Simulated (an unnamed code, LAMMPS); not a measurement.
# Glassy CaAl2Si6O16 (125 atoms) in motion, part 2 of 3

Aim: follow glassy CaAl2Si6O16 (125 atoms) for a short time with forces from DFT, then look at structure and electrons in the last frame.

unnamed code; Kohn-Sham DFT, PBE, PAW (set soft_2), plane waves.

The cell: 10 Al, 5 Ca, 80 O and 30 Si. The quench rate of 10 K/ps is many orders above laboratory rates. The starting topology of bonds comes from the classical model. Sampling is at Γ alone, for a cell whose shortest periodic width is 12 Å.

So far. Step 3 (Single point at the start): Neighbours are counted within 2.12 Å (O-Si), 2.48 Å (O-Al), 2.83 Å (O-Ca).

### Step 4. Dynamics at 300 K

A Langevin thermostat couples each atom to a heat bath, at the price of damped dynamics. The time step is 1.0 fs.

File input.yaml:

```yaml
crystal:
  lattice:
    - [11.72554, 0.0, 0.0]
    - [0.0, 11.72554, 0.0]
    - [0.0, 0.0, 11.72554]
  atoms:
    [... the 125 atom lines of step 3 ...]
kpoints:
  mp_grid: { grid: [1, 1, 1] }
hamiltonian:
  xc: pbe
scf:
  occupations: { method: fixed }
output:
  forces: true
md:
  timestep: 1.0
  n_steps: 182
  ensemble: nvt_langevin
  temperature: 300
  initial_velocities: maxwell_boltzmann
  seed: 478
```

On the command line:

```console
$ dft run input.yaml --threads 4 --pin off --max-ram 8192MiB --backend cpu --events-out ev --progress --plain --runs-dir out
```

Numbers of over 12 decimals in the logs are rounded to 6 here.

The program printed:

```text
Warning: md: disabling space-group detection — thermal motion breaks the input geometry's symmetry, so no spatial operation reduces the k-mesh or symmetrises the density; time reversal is kept, so that k and −k are solved as one point where they differ and the mesh holds both, and exact exchange and, on two spinor components, a DFT+U term hold to it where the run has them: [...]
[...]
Crystal: 125 atoms, lattice volume = 1612.124 Å³
Basis set: ecut = 420 eV, 31439 PW (Γ), exchange–correlation on 160×160×160 points (8 copies of the dense FFT grid, shifted against one another)
Bands: 465, of which v1, the nominal top of the filled ones, is band 340 counted from 1 (339 counted from 0)
Symmetry: 1 space group operations
k-points: 1
[...]
SCF iter   1: F=—  HF=-79068.278025 eV  |F-HF|=—  |Δ(HF+E_count)|=         —  Δρ=2.28e-3  dr2=1.54e-1  ethr=1.77e-3  ⟨swp⟩=7.0  Hψ=1647  notcnv=0  defer=123
[...]
SCF iter  10: F=-79068.262794 eV  HF=-79068.262794 eV  |F-HF|=9.68e-9  |Δ(HF+E_count)|=   5.87e-8  Δρ=1.33e-6  dr2=2.55e-8  ethr=1.47e-11  ⟨swp⟩=4.0  Hψ=1193  notcnv=0
SCF 1 converged in 10 iterations: F = -79068.262794 eV  dr2 = 2.55e-8
[...]
md step     0: t =     0.00 fs  T =   297.6 K  F+E_penalty+E_count = -79068.26279376 eV  E_kin = 4.808472 eV  (10 SCF iters)
[... from here on, the SCF cycles and remarks between the steps are left out ...]
md step     1: t =     1.00 fs  T =   307.1 K  F+E_penalty+E_count = -79068.28910711 eV  E_kin = 4.962198 eV  (8 SCF iters)
md step     2: t =     2.00 fs  T =   313.5 K  F+E_penalty+E_count = -79068.45955098 eV  E_kin = 5.064662 eV  (8 SCF iters)
md step     3: t =     3.00 fs  T =   332.4 K  F+E_penalty+E_count = -79068.73656200 eV  E_kin = 5.370018 eV  (9 SCF iters)
md step     4: t =     4.00 fs  T =   356.9 K  F+E_penalty+E_count = -79069.08147621 eV  E_kin = 5.767378 eV  (9 SCF iters)
md step     5: t =     5.00 fs  T =   388.0 K  F+E_penalty+E_count = -79069.45659330 eV  E_kin = 6.268518 eV  (6 SCF iters)
md step     6: t =     6.00 fs  T =   400.4 K  F+E_penalty+E_count = -79069.81921103 eV  E_kin = 6.469403 eV  (6 SCF iters)
md step     7: t =     7.00 fs  T =   419.6 K  F+E_penalty+E_count = -79070.13700359 eV  E_kin = 6.779645 eV  (6 SCF iters)
md step     8: t =     8.00 fs  T =   430.4 K  F+E_penalty+E_count = -79070.38309355 eV  E_kin = 6.954097 eV  (6 SCF iters)
md step     9: t =     9.00 fs  T =   431.3 K  F+E_penalty+E_count = -79070.54823109 eV  E_kin = 6.968934 eV  (6 SCF iters)
md step    10: t =    10.00 fs  T =   436.1 K  F+E_penalty+E_count = -79070.63321481 eV  E_kin = 7.046294 eV  (9 SCF iters)
md step    11: t =    11.00 fs  T =   438.5 K  F+E_penalty+E_count = -79070.65461395 eV  E_kin = 7.085229 eV  (6 SCF iters)
md step    12: t =    12.00 fs  T =   438.4 K  F+E_penalty+E_count = -79070.64775411 eV  E_kin = 7.082886 eV  (6 SCF iters)
md step    13: t =    13.00 fs  T =   442.9 K  F+E_penalty+E_count = -79070.62683559 eV  E_kin = 7.156051 eV  (6 SCF iters)
md step    14: t =    14.00 fs  T =   440.2 K  F+E_penalty+E_count = -79070.59831196 eV  E_kin = 7.111962 eV  (6 SCF iters)
md step    15: t =    15.00 fs  T =   432.1 K  F+E_penalty+E_count = -79070.58350633 eV  E_kin = 6.981047 eV  (6 SCF iters)
md step    16: t =    16.00 fs  T =   435.2 K  F+E_penalty+E_count = -79070.61499726 eV  E_kin = 7.032340 eV  (6 SCF iters)
md step    17: t =    17.00 fs  T =   429.2 K  F+E_penalty+E_count = -79070.68555245 eV  E_kin = 6.934235 eV  (6 SCF iters)
md step    18: t =    18.00 fs  T =   428.9 K  F+E_penalty+E_count = -79070.76166590 eV  E_kin = 6.929898 eV  (6 SCF iters)
md step    19: t =    19.00 fs  T =   431.9 K  F+E_penalty+E_count = -79070.83824708 eV  E_kin = 6.978740 eV  (6 SCF iters)
md step    20: t =    20.00 fs  T =   428.0 K  F+E_penalty+E_count = -79070.90701552 eV  E_kin = 6.915812 eV  (8 SCF iters)
md step    21: t =    21.00 fs  T =   430.9 K  F+E_penalty+E_count = -79070.96047455 eV  E_kin = 6.961750 eV  (6 SCF iters)
md step    22: t =    22.00 fs  T =   428.8 K  F+E_penalty+E_count = -79071.00034668 eV  E_kin = 6.927986 eV  (6 SCF iters)
md step    23: t =    23.00 fs  T =   426.3 K  F+E_penalty+E_count = -79071.02347506 eV  E_kin = 6.887263 eV  (6 SCF iters)
[...]
md step   175: t =   175.00 fs  T =   285.3 K  F+E_penalty+E_count = -79072.10290468 eV  E_kin = 4.609735 eV  (6 SCF iters)
md step   176: t =   176.00 fs  T =   293.2 K  F+E_penalty+E_count = -79072.08619361 eV  E_kin = 4.736983 eV  (6 SCF iters)
md step   177: t =   177.00 fs  T =   294.8 K  F+E_penalty+E_count = -79072.10286545 eV  E_kin = 4.763191 eV  (6 SCF iters)
md step   178: t =   178.00 fs  T =   297.5 K  F+E_penalty+E_count = -79072.14788732 eV  E_kin = 4.806162 eV  (6 SCF iters)
md step   179: t =   179.00 fs  T =   305.8 K  F+E_penalty+E_count = -79072.20819147 eV  E_kin = 4.941714 eV  (6 SCF iters)
md step   180: t =   180.00 fs  T =   317.9 K  F+E_penalty+E_count = -79072.26138810 eV  E_kin = 5.136232 eV  (8 SCF iters)
md step   181: t =   181.00 fs  T =   319.7 K  F+E_penalty+E_count = -79072.29369950 eV  E_kin = 5.165270 eV  (6 SCF iters)
md step   182: t =   182.00 fs  T =   325.1 K  F+E_penalty+E_count = -79072.30781314 eV  E_kin = 5.252754 eV  (8 SCF iters)
SCF converged after 8 iterations
Free energy (F): -79072.307813 eV
[...]
Internal energy: -79072.307813 eV  (E = F + TS)
E sigma→0 (E₀):  -79072.307813 eV
Fermi energy:    4.751640 eV
[...]
--- Forces (eV/Å), atoms counted from 1 ---
  atom   1  Al     0.42740388    -0.35597645     0.48354603
  atom   2  Al     0.28267807    -0.82061857     1.59477366
  atom   3  Al     0.32739281     1.24474162    -1.44808768
  atom   4  Al    -0.96970707    -0.33184784     0.78504976
  atom   5  Al     0.04109872     0.51419587     1.00321389
  atom   6  Al    -0.05962926     1.12375358    -0.09362079
  atom   7  Al    -0.00485995     0.61792117     1.69350818
  atom   8  Al     1.35927125    -1.52026042    -1.10983061
  atom   9  Al     1.22519334     1.19223252     1.56851645
  atom  10  Al    -1.11850251    -0.03203025     0.01430379
  atom  11  Ca     0.39778161     0.30339865    -0.34028443
  atom  12  Ca     0.58410116    -0.40167696    -0.44888903
  atom  13  Ca     0.09625416    -0.09634993     0.29970235
  atom  14  Ca    -0.87782744     0.69504522    -0.77063831
[...]
atom 124  Si    -1.78261805    -1.40910769     1.85839476
  atom 125  Si    -1.48713612     0.14699179     0.56955901
  max |Σ_I F_I| component: 1.89e-5 eV/Å
--- MD trajectory: 182 steps, t = 0.0 → 182.0 fs ---
  final state: T = 325.1 K   F+E_penalty+E_count = -79072.30781314 eV   E_kin = 5.252754 eV
```

Run time: 45 min. Hardware: 4 threads of Arm Neoverse V1, shared host; peak memory 2.2 GiB; 2.9 h of CPU time.

The program notes that it switched symmetry off.

Rows from the run:

```csv
time (fs),T (K),potential (meV/atom)
0.0,298,0.0
12.0,438,-19.1
24.0,422,-22.1
36.0,359,-12.9
49.0,420,-22.8
61.0,370,-21.7
73.0,372,-24.0
85.0,335,-23.5
97.0,339,-26.9
109.0,353,-32.2
121.0,365,-34.2
133.0,296,-28.3
146.0,309,-32.8
158.0,311,-34.0
170.0,308,-33.6
182.0,325,-32.4
```

Mean square displacement from the first frame to the last: Al 0.051 Å², Ca 0.10 Å², O 0.083 Å², Si 0.047 Å².

Mean square displacement against time lag:

```csv
time lag (fs),Al (Å²),Ca (Å²),O (Å²),Si (Å²)
1.0,3.2e-5,2.0e-5,5.5e-5,3.2e-5
8.0,0.00189,0.00126,0.00323,0.00186
12.0,0.00395,0.00278,0.00661,0.00373
19.0,0.00833,0.00665,0.0134,0.00709
27.0,0.0132,0.0125,0.0209,0.00995
34.0,0.0166,0.0185,0.0273,0.0119
38.0,0.0182,0.0222,0.0309,0.0130
46.0,0.0209,0.0297,0.0374,0.0153
53.0,0.0229,0.0364,0.0415,0.0173
57.0,0.0239,0.0401,0.0433,0.0185
64.0,0.0253,0.0461,0.0462,0.0206
72.0,0.0265,0.0521,0.0496,0.0227
79.0,0.0273,0.0565,0.0524,0.0240
83.0,0.0276,0.0587,0.0538,0.0247
91.0,0.0288,0.0628,0.0565,0.0263
```

Over the second half of 182 fs the temperature averages 323 K, falling from about 341 to 305 K (means over the first and last quarter of that half). From first frame to last Ca has the largest mean square displacement, 0.10 Å² at the end; the farthest move is 0.58 Å. The count of bonds goes from 190 in the first frame to 190 in the last, by one set of cutoffs: 1 pairs passed out of them and 1 came within. The run spans 0.18 ps, too short for its means to be equilibrium values.

### Step 5. Local order late in the run

The g(r) is a mean over the second half; what follows it is taken at the last frame.

Bonds before and after, by the cutoffs listed below:

```csv
pair,bonds before,bonds after,mean before (Å),mean after (Å),spread before (Å),spread after (Å)
O-Si,120,120,1.618,1.636,0.050,0.043
O-Al,40,40,1.754,1.770,0.089,0.072
O-Ca,30,30,2.544,2.461,0.214,0.204
```

Density 2.67 g/cm³, 12.90 Å³ an atom.

Mean of 15 frames. Pair distribution functions g(r), in bins of 0.2 Å:

```csv
r (Å),total,O-O,O-Si,O-Al,O-Ca,Si-Si,Si-Al
1.50,0.83,0.00,2.71,0.00,0.00,0.00,0.00
1.70,3.62,0.00,9.28,7.50,0.00,0.00,0.00
1.90,0.27,0.00,0.01,2.58,0.06,0.00,0.00
2.10,0.06,0.00,0.00,0.16,0.84,0.00,0.00
2.30,0.14,0.02,0.00,0.00,2.63,0.00,0.00
2.50,0.73,1.42,0.00,0.02,2.87,0.00,0.00
2.70,1.75,4.07,0.05,0.14,0.98,0.00,0.14
2.90,0.87,1.48,0.11,0.31,0.65,1.27,1.81
3.10,1.00,0.91,0.37,0.31,0.46,3.99,4.45
3.30,0.84,0.73,0.74,0.75,0.59,1.11,1.73
3.50,0.85,0.62,1.29,1.05,0.59,0.03,0.14
3.70,0.96,0.61,1.46,1.31,0.71,0.37,0.16
3.90,1.08,0.64,1.58,1.43,1.27,1.23,0.50
4.10,1.27,0.70,2.20,1.43,1.00,0.87,1.04
4.30,1.17,0.81,1.54,1.91,0.99,0.95,1.17
4.50,0.95,0.91,0.89,1.18,1.12,1.00,1.22
4.70,0.99,1.18,0.65,0.79,1.20,1.59,1.40
4.90,1.04,1.46,0.56,0.72,1.17,1.08,1.21
5.10,1.08,1.57,0.53,0.55,1.44,1.35,1.05
5.30,1.06,1.29,0.79,0.89,0.94,1.40,1.23
5.50,0.95,0.95,0.95,1.05,0.61,1.05,0.77
5.70,0.99,0.85,1.11,1.04,0.82,0.89,1.31
```

Bonds by pair of elements; cutoffs follow the first minimum of g(r), held within bounds set by covalent radii, and pairs that aren't listed don't count as bonded:

```csv
pair A-B,cutoff (Å),bonds,mean length (Å),spread (Å),shortest (Å),B about A,A about B
O-Si,2.12,120,1.64,0.043,1.55,1.5,4
O-Al,2.38,40,1.77,0.072,1.64,0.5,4
O-Ca,3.08,30,2.46,0.204,2.06,0.375,6
```

How many atoms have how many bonded neighbours:

```csv
element,mean,2,3,4,5,6,7
Al,4,0,0,10,0,0,0
Ca,6,0,0,0,2,1,2
O,2.38,50,30,0,0,0,0
Si,4,0,0,30,0,0,0
```

Bond angles (no mean is given where the spread exceeds 20°):

```csv
angle,count,mean (°),spread (°)
O-Si-O,180,109,5.9
O-Ca-O,77,-,-
O-Al-O,60,109,10.1
Si-O-Si,43,144,14.7
Al-O-Si,37,134,16.1
```

Oxygen atoms by the number of network formers (Si, P, Ge, B, Al, As, Ga) bound to them:

```csv
network formers bound to O,O atoms,per cent
0,0,0
1,3,3.8
2,74,92.5
3,3,3.8
```

Network units: each former by its oxygen neighbours and how many of them bridge to another former:

```csv
former,O neighbours,bridging O,atoms
Si,4,3,1
Si,4,4,29
Al,4,3,2
Al,4,4,8
```

Bond length by coordination (bonds to H left out):

```csv
element,coordination,atoms,mean bond length (Å)
Ca,5,2,2.38
Ca,6,1,2.51
Ca,7,2,2.5
O,2,50,1.65
O,3,30,1.96
```

Rings of the network by King's shortest-path rule, up to 12 atoms, one path for each pair of neighbours; H, halogens, alkali and alkaline-earth atoms are left out, and the last column divides by all other atoms, bonded or not:

```csv
ring size (atoms),rings,per network atom
6,2,0.017
8,5,0.042
10,19,0.158
12,20,0.167
```

For some of the pairs, g(r) has its first main peak near 2.7 Å (O-O), 1.6 Å (O-Si), 1.8 Å (O-Al), 2.4 Å (O-Ca), 3.1 Å (Si-Si) and 3.1 Å (Si-Al). With the cutoffs above, all Al atoms have 4, 40 % of Ca atoms have 5 and as many 7, 62 % of O atoms have 2 and all Si atoms have 4 bonded neighbours. The O-Si-O angle averages 109° with a spread of 6°. 92 % of the oxygens bridge two formers (Si and Al) and 4 % are non-bridging; 4 % join three. The commonest Si unit has 4 oxygens, 4 of them shared with other formers (29 of 30 atoms). Rings of 12 atoms are the most common (43 % of those counted); sizes run from 6 to 12, where the search stops.

[end of part 2 of 3]

[Logs are printed without paths, hosts, clocks, repeated set-up lines and the standing remarks that a program may print on its own settings, such as how far it seeks lower states.]

[Hosts, paths, dates, database ids (printed as entryN), source tags and the programs' standing remarks are cut or masked in the printed files.]
